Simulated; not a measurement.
# NiS2 monolayer (2H): phonon inputs changed

Which inputs matter for the phonons of NiS2 monolayer (2H), and which break the run?

Method: DFT LDA, scalar-relativistic, plane waves, PAW.

## (1) The starting structure

The cell holds 3 atoms: 1 Ni and 2 S. Its edges and angles: a = 3.405 Å, b = 3.405 Å, c = 30.000 Å, α = 90.0°, β = 90.0°, γ = 120.0°. Vacuum lies along c.

## (2) Linear response at the zone centre

The cell comes from relaxations at this level that are not shown. The zone centre comes first: it holds the modes that light can see, as far as symmetry allows. No field response is asked, since the mesh shows no gap.

File input.yaml:

```yaml
crystal:
  lattice:
    - [3.4050762795, 0.0, 0.0]
    - [-1.7025381397, 2.9488825598, 0.0]
    - [0.0, 0.0, 30.0]
  atoms:
    - { symbol: Ni, position: [0.3333333333, 0.6666666667, 0.3333333333] }
    - { symbol: S, position: [0.6666666667, 0.3333333333, 0.3689680748] }
    - { symbol: S, position: [0.6666666667, 0.3333333333, 0.2976985918] }
  periodic: [true, true, false]
kpoints:
  mp_grid: { grid: [18, 18, 1] }
hamiltonian:
  xc: lda
scf:
  occupations: { method: methfessel_paxton, width: 0.15 }
output:
  eigenvalues: true
phonons:
  method: dfpt
```

On the command line:

```
$ dft run input.yaml --threads 8 --pin off --max-ram 14336MiB --backend cpu --events-out ev --progress --plain --runs-dir out
```

Numbers of over 12 decimals in the logs are rounded to 6 here.

Output:

```text
Engine: dft, aarch64-unknown-linux-gnu
Pseudopotentials: kind: paw
Pseudopotential: Ni, paw, valence charge 18, recommended cutoff 420 eV (normal), Ni.paw
Pseudopotential: S, paw, valence charge 6, recommended cutoff 420 eV (normal), S.paw
Functional definition: SPW92
  exchange = slater_x
  correlation = pw_c
Crystal: 3 atoms, lattice volume = 301.235 Å³
Basis set: ecut = 420 eV, 5909 PW (Γ), exchange–correlation on 48×48×432 points (8 copies of the dense FFT grid, shifted against one another)
Bands: 19, of which v1, the nominal top of the filled ones, is band 15 counted from 1 (14 counted from 0)
Symmetry: 12 space group operations
k-points: 91 of 324 (irreducible under 2 space group operations, time reversal used)
Non-local potential: Ni, projectors of the file, l = 0: 3, l = 1: 2, l = 2: 3, l = 3: 1
Non-local potential: S, projectors of the file, l = 0: 2, l = 1: 2, l = 2: 2
PAW form: soft (Blöchl's): semilocal exchange-correlation on the pseudo side does not see the compensation charge
PAW frozen core: Ni, regenerated for the run's functional, and the local potential with it (the file was generated under x = pbe(κ = 0.804, μ = 0.219515), c = pbe(β = 0.066725))
PAW frozen core: S, regenerated for the run's functional, and the local potential with it (the file was generated under x = pbe(κ = 0.804, μ = 0.219515), c = pbe(β = 0.066725))
PAW one-centre angular grid: Ni, 590 points (default); XC on 64 Gauss nodes
PAW one-centre angular grid: S, 110 points (default); XC on 64 Gauss nodes
Initial density: superposition of atomic densities (neutral atoms: chi_scale 0, normalization atom), corrected by the library's trained network
Initial wavefunctions: pseudopotential atomic-orbital guess
Functional: x = slater, c = lda
SCF iter   1: F=—  HF=-7512.714752 eV  |F-HF|=—  |Δ(HF+E_count)|=         —  Δρ=9.28e-3  dr2=3.21e-1  ethr=1.77e-3  ⟨swp⟩=12.4  Hψ=14514  notcnv=0
preconditioner: auto → LDOS  [metal: Δε(μ)=0.033 eV  Ē_g=8.666 eV  σ=0.150 eV  W_gap=0.18  n_scr=16 (ndim 8)  ℏωp=10.0 eV  f_vac=0.805  D(μ)=1.60/eV (n_scr^D=8)  β→1.0]
SCF iter   2: F=—  HF=-7512.668466 eV  |F-HF|=—  |Δ(HF+E_count)|=   4.63e-2  S|Δr|=    0.00e0  Δρ=3.36e-3  dr2=2.64e-2  ethr=1.07e-3  ⟨swp⟩=2.1  Hψ=2745  notcnv=0
SCF iter   3: F=—  HF=-7512.677689 eV  |F-HF|=—  |Δ(HF+E_count)|=   9.22e-3  S|Δr|=    0.00e0  Δρ=2.94e-3  dr2=1.74e-2  ethr=8.80e-5  ⟨swp⟩=3.7  Hψ=4068  notcnv=0
SCF iter   4: F=—  HF=-7512.676072 eV  |F-HF|=—  |Δ(HF+E_count)|=   1.62e-3  S|Δr|=    0.00e0  Δρ=9.00e-4  dr2=1.96e-3  ethr=5.80e-5  ⟨swp⟩=2.1  Hψ=2162  notcnv=0
SCF iter   5: F=—  HF=-7512.676139 eV  |F-HF|=—  |Δ(HF+E_count)|=   6.72e-5  S|Δr|=    0.00e0  Δρ=2.20e-4  dr2=1.51e-4  ethr=6.52e-6  ⟨swp⟩=2.6  Hψ=3004  notcnv=0
SCF iter   6: F=—  HF=-7512.676184 eV  |F-HF|=—  |Δ(HF+E_count)|=   4.41e-5  S|Δr|=    0.00e0  Δρ=8.95e-5  dr2=2.81e-5  ethr=5.04e-7  ⟨swp⟩=2.2  Hψ=2742  notcnv=0
SCF iter   7: F=—  HF=-7512.676182 eV  |F-HF|=—  |Δ(HF+E_count)|=   2.01e-6  S|Δr|=    0.00e0  Δρ=5.68e-5  dr2=5.19e-6  ethr=9.36e-8  ⟨swp⟩=2.6  Hψ=3010  notcnv=0
SCF iter   8: F=—  HF=-7512.676181 eV  |F-HF|=—  |Δ(HF+E_count)|=   3.35e-7  S|Δr|=    0.00e0  Δρ=2.95e-6  dr2=4.76e-8  ethr=1.73e-8  ⟨swp⟩=3.0  Hψ=3335  notcnv=0
SCF iter   9: F=—  HF=-7512.676180 eV  |F-HF|=—  |Δ(HF+E_count)|=   9.75e-7  S|Δr|=    0.00e0  Δρ=5.38e-7  dr2=8.86e-10  ethr=1.59e-10  ⟨swp⟩=3.5  Hψ=4174  notcnv=0
SCF iter  10: F=—  HF=-7512.676180 eV  |F-HF|=—  |Δ(HF+E_count)|=   1.22e-8  S|Δr|=    0.00e0  Δρ=3.31e-7  dr2=2.32e-10  ethr=2.95e-12  ⟨swp⟩=3.1  Hψ=3582  notcnv=0
SCF iter  11: F=-7512.676180 eV  HF=-7512.676180 eV  |F-HF|=7.03e-10  |Δ(HF+E_count)|=   3.50e-9  S|Δr|=    0.00e0  Δρ=3.29e-8  dr2=4.44e-12  ethr=1.00e-12  ⟨swp⟩=10.7  Hψ=13846  notcnv=0
SCF 1 converged in 11 iterations: F = -7512.676180 eV  dr2 = 4.44e-12
  greatest PAW one-centre occupation: 1.002 electrons in one spin orbital (limit 2), on the Ni atom at site 0 (counted from 0), in its partial waves of l = 1
DFPT response loops at Γ: preconditioner auto → none (partly filled bands, converged f_vac=0.804); β = 0.50; Broyden in place of MSR1
SCF converged after 11 iterations
Stability not checked: this state was not tested for a lower state beside it, because cold or Methfessel-Paxton smearing, or corrected tetrahedra, fill the levels in a way that the test cannot read (fill_not_monotonic; see scf.lower_state_search)
Free energy (F): -7512.676180 eV
Harris-Foulkes:  -7512.676180 eV  (|F-HF|=7.03e-10)
Internal energy: -7512.677049 eV  (E = F + TS)
E sigma→0 (E₀):  -7512.676397 eV
Entropy (-TS):   0.000869 eV (0.290 meV/atom)
Fermi energy:    -4.112500 eV
--- Per-component energies (eV) ---
  E_band       = -842.652515
  E_kinetic    = 500.593933
  E_local      = -58013.478019  (includes V_loc(G=0)·N_el)
  E_nonlocal   = 701.275468
  E_hartree    = 28397.291821
  E_xc         = -277.218157
  E_vxc        = -285.184915  (∫ρ·V_xc dr)
  E_paw        = -2702.895860  (= ΣΔE_a)
  E_vpaw       = -540.442833  (= ΣTr[D̂ρ^β])
  E_aug_tail   = 0.000428  (compensation charges beyond the density's cutoff)
  E_ewald      = 23881.012821
  E_core_change = 0.740516  (= ΣΔE_core)
  E_smearing   = 0.000869  (= −TS)
  E_closure    = 0.000000  (closes the sum)
  Σ components = -7512.676180   (vs F -7512.676180, Δ=0.00e0)
--- Band table (eV; the first three rows and the last of 91) ---
  k-point 0: bands = [... 11 lower, -6.0103, -4.2274, -3.9759, -3.9759, -3.7707, -3.7707, -1.6188, -0.5030]
  k-point 1: bands = [... 11 lower, -6.0303, -4.2294, -4.1554, -4.0540, -3.8570, -3.7527, -1.3937, -0.4537]
  k-point 2: bands = [... 11 lower, -6.0951, -4.5446, -4.4135, -4.2662, -3.8853, -3.7028, -0.9020, -0.3062]
  k-point 90: bands = [... 11 lower, -6.9942, -6.6035, -6.3405, -5.5850, -3.9706, -2.2699, 0.7385, 2.2576]
--- Phonons (Γ-DFPT): 4 representative perturbations + reference, on 91 of 324 k-points (Σ response iterations 24) ---
  k mesh reduced under 2 symmetry operations, with k and −k counted as one. Each operation leaves every solved perturbation unchanged. A smaller set is not used because it would not reduce the number of displacements times k-points to solve
  ASR residual: 2.570e-5 → 0.000e0 eV/Å²; symmetrization residual: 9.962e-6 eV/Å²
  ASR residual per site (eV/Å²): 2.57e-5 1.93e-5 1.93e-5
  Γ frequencies (cm⁻¹): 0.00 0.00 0.00 178.48 204.91 204.91 261.30 261.30 390.58
  non-analytic LO–TO correction: not included (Born effective charges unavailable; polar crystals: no LO–TO splitting at Γ)
```

The job ended after 54 s (8 threads of Arm Neoverse V1, shared host; peak memory 2 GiB).

This run has no spin polarisation, although Ni can carry a moment.

This step gave:

* gap on the k-mesh: 0 eV
* sum-rule residual before enforcement: 2.57e-5 eV/Å²
* point group: -6m2
* area per atom: 3.347 Å²
* highest optical mode at the zone centre (no LO-TO term): 390.6 cm⁻¹
* lowest optical zone-centre mode: 178.5 cm⁻¹

Patterns of degenerate modes are one choice out of their space. The modes at Γ (shares of kinetic energy by element, %):

| mode | frequency (cm⁻¹) | symmetry | Ni % | S % |
| --- | --- | --- | --- | --- |
| 1 | 0.0 | acoustic | 48 | 52 |
| 2 | 0.0 | acoustic | 48 | 52 |
| 3 | 0.0 | acoustic | 48 | 52 |
| 4 | 178.5 | A2'' | 52 | 48 |
| 5 | 204.9 | E'' | 0 | 100 |
| 6 | 204.9 | E'' | 0 | 100 |
| 7 | 261.3 | E' | 52 | 48 |
| 8 | 261.3 | E' | 52 | 48 |
| 9 | 390.6 | A1' | 0 | 100 |

Displacements in mode 4 (178.5 cm⁻¹), the largest set to 1:
```
Ni1  0.00  0.00  1.00
S2   0.00  0.00 -0.92
S3   0.00  0.00 -0.92
```

Displacements in mode 7 (261.3 cm⁻¹), the largest set to 1:
```
Ni1  0.00  1.00  0.00
S2   0.00 -0.92  0.00
S3   0.00 -0.92  0.00
```

Before it was imposed, the acoustic sum rule was missed by 2.6e-5 eV/Å². Small misses are needed for a sound result but don't prove that mesh and cutoff are converged. The lowest optical mode is real, 178 cm⁻¹.

## (3) The dispersion

Stability and thermal properties need the whole zone. Linear response on a 6×6×1 q mesh gives force constants as far as a supercell of that size would.

input.yaml: that of step 2 with these lines changed.

```diff
@@ -20 +20,10 @@
   method: dfpt
+  qmesh: [6, 6, 1]
+  temperatures: { t_max: 1000, t_step: 50 }
+  qpath:
+    path:
+      - [0.0, 0.0, 0.0]
+      - [0.5, 0.0, 0.0]
+      - [0.33333333, 0.33333333, 0.0]
+      - [0.0, 0.0, 0.0]
+    npoints: 10
```

Output:

```text
[...]
Crystal: 3 atoms, lattice volume = 301.235 Å³
Basis set: ecut = 420 eV, 5909 PW (Γ), exchange–correlation on 48×48×432 points (8 copies of the dense FFT grid, shifted against one another)
Bands: 19, of which v1, the nominal top of the filled ones, is band 15 counted from 1 (14 counted from 0)
Symmetry: 12 space group operations
k-points: 37 of 324 (time reversal used)
[...]
SCF iter   1: F=—  HF=-7512.714741 eV  |F-HF|=—  |Δ(HF+E_count)|=         —  Δρ=9.27e-3  dr2=3.21e-1  ethr=1.77e-3  ⟨swp⟩=12.3  Hψ=5831  notcnv=0
[...]
SCF iter  11: F=-7512.676180 eV  HF=-7512.676180 eV  |F-HF|=1.75e-10  |Δ(HF+E_count)|=   2.68e-9  S|Δr|=    0.00e0  Δρ=2.79e-8  dr2=3.32e-12  ethr=1.00e-12  ⟨swp⟩=11.2  Hψ=5830  notcnv=0
SCF 1 converged in 11 iterations: F = -7512.676180 eV  dr2 = 3.32e-12
[...]
phonons: the bands overlap, so this run is a metal and interpolates without the dipole-dipole term. If the crystal is really an insulator or semiconductor, its LO-TO splitting is missing
NSCF: frozen V_eff on 37 k-points
WARN: eigensolver did not converge (k=0): 1 band(s) unlocked after 2 eigensolves, warm-restarted (20 sweeps on the last) at ethr=1.57e-12 eV (storage-precision floor; scheduled 1.00e-12 eV) (lowest unlocked band 18, counted from 0; max residual 6.14e-5 eV among the unlocked bands, 6.14e-5 eV over every band; other slots of this pass that fall short are told together in one closing line; warning suppressed until the next SCF loop or pass starts)
WARN: eigensolver did not converge in 10 slots of this pass, the one above among them; of largest residual over every band (k=30): 1 band(s) unlocked (lowest unlocked band 18, counted from 0; max residual 2.34e-2 eV among the unlocked bands, 2.34e-2 eV over every band); of lowest unlocked band (k=0): band 18
[...]
DFPT response loops at q = (0, 0, 0) (fractional): preconditioner auto → none (partly filled bands, converged f_vac=0.804); β = 0.50; Broyden in place of MSR1
[...]
SCF converged after 11 iterations
[...]
Free energy (F): -7512.676180 eV
[...]
Internal energy: -7512.677049 eV  (E = F + TS)
E sigma→0 (E₀):  -7512.676397 eV
Entropy (-TS):   0.000869 eV (0.290 meV/atom)
Fermi energy:    -4.112499 eV
[...]
--- Band table (eV; the first three rows and the last of 37) ---
  k-point 0: bands = [... 11 lower, -6.0103, -4.2274, -3.9759, -3.9759, -3.7707, -3.7707, -1.6188, -0.5030]
  k-point 1: bands = [... 11 lower, -6.0303, -4.2294, -4.1554, -4.0540, -3.8570, -3.7527, -1.3937, -0.4537]
  k-point 2: bands = [... 11 lower, -6.0951, -4.5446, -4.4135, -4.2662, -3.8853, -3.7028, -0.9020, -0.3063]
  k-point 36: bands = [... 11 lower, -6.9738, -6.8999, -6.6993, -5.6149, -4.1536, -2.0403, 1.0180, 1.7254]
--- Phonons (Γ-DFPT): 4 representative perturbations + reference (Σ response iterations 19) ---
  ASR residual: 4.779e-5 → 0.000e0 eV/Å²; symmetrization residual: 7.939e-6 eV/Å²
  ASR residual per site (eV/Å²): 7.07e-6 4.78e-5 4.78e-5
  Γ frequencies (cm⁻¹): 0.00 0.00 0.00 178.48 204.91 204.91 261.30 261.30 390.58
--- Phonons (arbitrary-q DFPT): 7 irreducible q on the 6×6×1 mesh ---
  q = [0.0000, 0.0000, 0.0000] (star 1, of the zone-centre solve; hermiticity 1.61e-6, symmetrization 1.64e-10): -0.00 0.00 0.00 178.48 204.91 204.91 261.30 261.30 390.58
  q = [0.0000, 0.1667, 0.0000] (star 6, 6 solved perturbations on 171 of 324 k-point pairs; hermiticity 1.84e-6, symmetrization 1.50e-9): 24.34 50.48 80.70 176.29 197.68 230.08 273.77 275.51 389.54
[...]
q = [0.1667, 0.1667, 0.0000] (star 6, 4 solved perturbations in 990 linear systems a pass and spin channel, the states on 324 of 324 k-point pairs; hermiticity 6.50e-7, symmetrization 1.18e-9): 60.92 93.62 99.04 192.42 215.41 238.34 286.59 297.16 397.23
[...]
sum rule: each row above includes the acoustic sum rule's correction from the zone centre's row sums; it moved no ω² by more than (0.64 cm⁻¹)²
  mesh force constants: q→R imaginary residual 2.12e-18; ASR residual 4.779e-5 → 0.000e0 eV/Å²; symmetrization residual 7.105e-15 eV/Å²
  interpolated dispersion: 31 rows × 9 modes
  density of states and harmonic sums: on the 24×24×1 q-mesh, interpolated from the force constants of a 6×6×1 supercell (no non-analytic term)
  largest difference from the sums on the solved wave vectors: F 2.70e-2 eV, S 3.37e-5 and C_V 6.75e-6 eV/K
  zero-point energy: 0.117012 eV/cell   skipped modes (ω ≤ 0): 3   left out of the sums: 5.79e-4 of the cell's modes: C_V's classical limit lies that fraction below 3 k_B per atom; for a crystal, a wire or a layer, F and S can be off by more, and a phonons.interpolated_qmesh denser along its periods is the remedy for the sampling
```

Wall time 11 min (8 threads); peak memory 4.1 GiB.

This step gave:

```
sum-rule residual before enforcement                       : 4.78e-5 eV/Å²
lowest frequency on the path                               : 0 cm⁻¹
highest frequency on the path or at a solved wavevector    : 413.7 cm⁻¹
mean frequency                                             : 209.9 cm⁻¹
lowest mode on the q mesh (acoustic modes at Γ apart)      : 24.34 cm⁻¹
zero-point energy per atom                                 : 39 meV
heat capacity at 300 K                                     : 22.56 J/(mol atoms K)
vibrational entropy at 300 K                               : 30.26 J/(mol atoms K)
edges of the widest gap between branches, on path and mesh : 305.2, 388.4 cm⁻¹
```

Frequencies (cm⁻¹) solved at each irreducible wavevector; negative means imaginary. Frequencies by wavevector, by row:

| q in reciprocal lattice units | star | mode 1 | mode 2 | mode 3 | mode 4 | mode 5 | mode 6 | mode 7 | mode 8 | mode 9 |
| --- | --- | --- | --- | --- | --- | --- | --- | --- | --- | --- |
| 0 0 0 | 1 | 0 | 0 | 0 | 178.5 | 204.9 | 204.9 | 261.3 | 261.3 | 390.6 |
| 0 0.1667 0 | 6 | 24.3 | 50.5 | 80.7 | 176.3 | 197.7 | 230.1 | 273.8 | 275.5 | 389.5 |
| 0 0.3333 0 | 6 | 79.3 | 79.4 | 113.9 | 200.2 | 217 | 244.5 | 289.3 | 304.4 | 409 |
| 0 -0.5 0 | 3 | 78.8 | 116.4 | 117.7 | 198.7 | 205.4 | 267.1 | 292.9 | 301.1 | 413.6 |
| 0.1667 0.1667 0 | 6 | 60.9 | 93.6 | 99 | 192.4 | 215.4 | 238.3 | 286.6 | 297.2 | 397.2 |
| 0.1667 0.3333 0 | 12 | 93.7 | 104.6 | 109.8 | 197.3 | 210.9 | 256.1 | 284.6 | 299.1 | 404.2 |
| 0.3333 0.3333 0 | 2 | 84.6 | 106.5 | 113.9 | 178.9 | 228.6 | 234.2 | 270.6 | 298.1 | 392.9 |

Symmetry leaves 7 wavevectors to solve. The lowest mode among them, the acoustic zeros apart, lies at q = (0, 0.167, 0) and is real, 24.3 cm⁻¹.

## (4) Test: looser force threshold

The change under test: looser force threshold. Small displacements give small forces, which a loose threshold can swamp. Against the base run the input also has finite displacements, to which this key belongs, in place of linear response, in the unit cell and a cap on SCF iterations.

input.yaml, the sections that differ from step 3:

```yaml
scf:
  occupations: { method: methfessel_paxton, width: 0.15 }
  max_iter: 50
phonons:
  method: fd
  supercell: [1, 1, 1]
  dr2_threshold: 0.0001
  amplitude: 0.002
# crystal, kpoints, hamiltonian, output: as in step 3
```

Output:

```text
Warning: phonons.dr2_threshold = 1e-4 eV is looser than this run's default, which is 1e-7 eV or tighter. The error in the forces grows as the threshold's square root, so leave the key out unless less accurate forces are enough
[...]
Crystal: 3 atoms, lattice volume = 301.235 Å³
Basis set: ecut = 420 eV, 5909 PW (Γ)
Bands: 19, of which v1, the nominal top of the filled ones, is band 15 counted from 1 (14 counted from 0)
Symmetry: 12 space group operations
k-points: 37 of 324 (time reversal used)
[...]
SCF iter   1: F=—  HF=-7512.714742 eV  |F-HF|=—  |Δ(HF+E_count)|=         —  Δρ=9.27e-3  dr2=3.21e-1  ethr=1.77e-3  ⟨swp⟩=12.3  Hψ=5831  notcnv=0
[...]
SCF iter   6: F=-7512.676165 eV  HF=-7512.676186 eV  |F-HF|=2.10e-5  |Δ(HF+E_count)|=   4.08e-5  S|Δr|=    0.00e0  Δρ=9.71e-5  dr2=3.18e-5  ethr=3.33e-7  ⟨swp⟩=13.9  Hψ=6314  notcnv=0
SCF 1 converged in 6 iterations: F = -7512.676165 eV  dr2 = 3.18e-5
[...]
Symmetry: 1 space group operations
k-points: 164 of 324 (time reversal used)
[...]
iter 1 solved again at ethr=1.56e-7 eV; its pass at ethr=3.10e-3 eV (dr2=4.67e-5 eV) is discarded
[...]
SCF iter   2: F=-7512.676174 eV  HF=-7512.676167 eV  |F-HF|=6.93e-6  |Δ(HF+E_count)|=   6.72e-6  S|Δr|=    0.00e0  Δρ=5.85e-5  dr2=1.01e-5  ethr=1.56e-7  ⟨swp⟩=7.4  Hψ=21923  notcnv=0
SCF 2 converged in 2 iterations: F = -7512.676174 eV  dr2 = 1.01e-5
Symmetry: 2 space group operations
k-points: 91 of 324 (time reversal used)
[...]
SCF iter   2: F=-7512.676176 eV  HF=-7512.676173 eV  |F-HF|=3.68e-6  |Δ(HF+E_count)|=   1.14e-7  S|Δr|=    0.00e0  Δρ=2.88e-5  dr2=2.09e-6  ethr=3.89e-8  ⟨swp⟩=8.0  Hψ=10279  notcnv=0
SCF 3 converged in 2 iterations: F = -7512.676176 eV  dr2 = 2.09e-6
[...]
SCF iter   2: F=-7512.676172 eV  HF=-7512.676148 eV  |F-HF|=2.33e-5  |Δ(HF+E_count)|=   3.05e-5  S|Δr|=    0.00e0  Δρ=5.94e-5  dr2=1.11e-5  ethr=3.33e-7  ⟨swp⟩=9.1  Hψ=12921  notcnv=0
SCF 4 converged in 2 iterations: F = -7512.676172 eV  dr2 = 1.11e-5
WARN: the harmonic batch's force constants are those of the typed 0.002 Å and are not confirmed by those of another step (scf.occupations.method, Limitations): at a shorter step the SCFs' stop would leave too much of the work: a tighter phonons.dr2_threshold lets one be taken
SCF converged after 6 iterations
[...]
Free energy (F): -7512.676165 eV
[...]
Internal energy: -7512.677067 eV  (E = F + TS)
E sigma→0 (E₀):  -7512.676390 eV
Entropy (-TS):   0.000902 eV (0.301 meV/atom)
Fermi energy:    -4.108967 eV
[...]
--- Forces (eV/Å), atoms counted from 1 ---
  atom   1  Ni    -0.00000000    -0.00000000    -0.00000000
  atom   2  S     -0.00000000    -0.00000000     0.00280745
  atom   3  S      0.00000000    -0.00000000    -0.00280745
  max |Σ_I F_I| component: 2.43e-17 eV/Å
--- Band table (eV; the first three rows and the last of 37) ---
  k-point 0: bands = [... 11 lower, -6.0059, -4.2258, -3.9721, -3.9721, -3.7682, -3.7682, -1.6159, -0.5017]
  k-point 1: bands = [... 11 lower, -6.0260, -4.2278, -4.1515, -4.0502, -3.8546, -3.7501, -1.3909, -0.4524]
  k-point 2: bands = [... 11 lower, -6.0908, -4.5405, -4.4113, -4.2624, -3.8833, -3.7002, -0.8992, -0.3049]
  k-point 36: bands = [... 11 lower, -6.9689, -6.8952, -6.6950, -5.6099, -4.1502, -2.0381, 1.0196, 1.7272]
--- Phonons: 3 displaced members + reference (amplitude 0.002 Å, Σ member SCF iterations 6) ---
  symmetry images taken by strict's conditions (phonons.symmetry_images: auto; settled by the asymmetry read); asymmetry of the core-correction force 4.9e-6 eV/Å at the most on a site, 1.0e-5 eV/Å summed over every site of the supercell
  ASR residual: 2.541e0 → 0.000e0 eV/Å²; symmetrization residual: 2.338e-1 eV/Å²
  largest component of a force at the reference: 2.8e-3 eV/Å
  ASR residual per site (eV/Å²): 2.54e0 2.62e-1 2.62e-1
  Γ frequencies (cm⁻¹): 0.00 0.00 0.00 184.73 210.20 210.20 271.92 271.92 406.46
[...]
```

Run time: 16 s. Hardware: 8 threads; peak memory 1.2 GiB; 2 min of CPU time.

The run finished. A setting was moved off its sound value on purpose, so it serves as a test and not as the result.

The fault put into the input: a force threshold too loose for the displacement.

[end of part 1 of 2]

[Logs are printed without paths, hosts, clocks, repeated set-up lines and the standing remarks that a program may print on its own settings, such as how far it seeks lower states.]

[Hosts, paths, dates, database ids (printed as entryN), source tags and the programs' standing remarks are cut or masked in the printed files.]
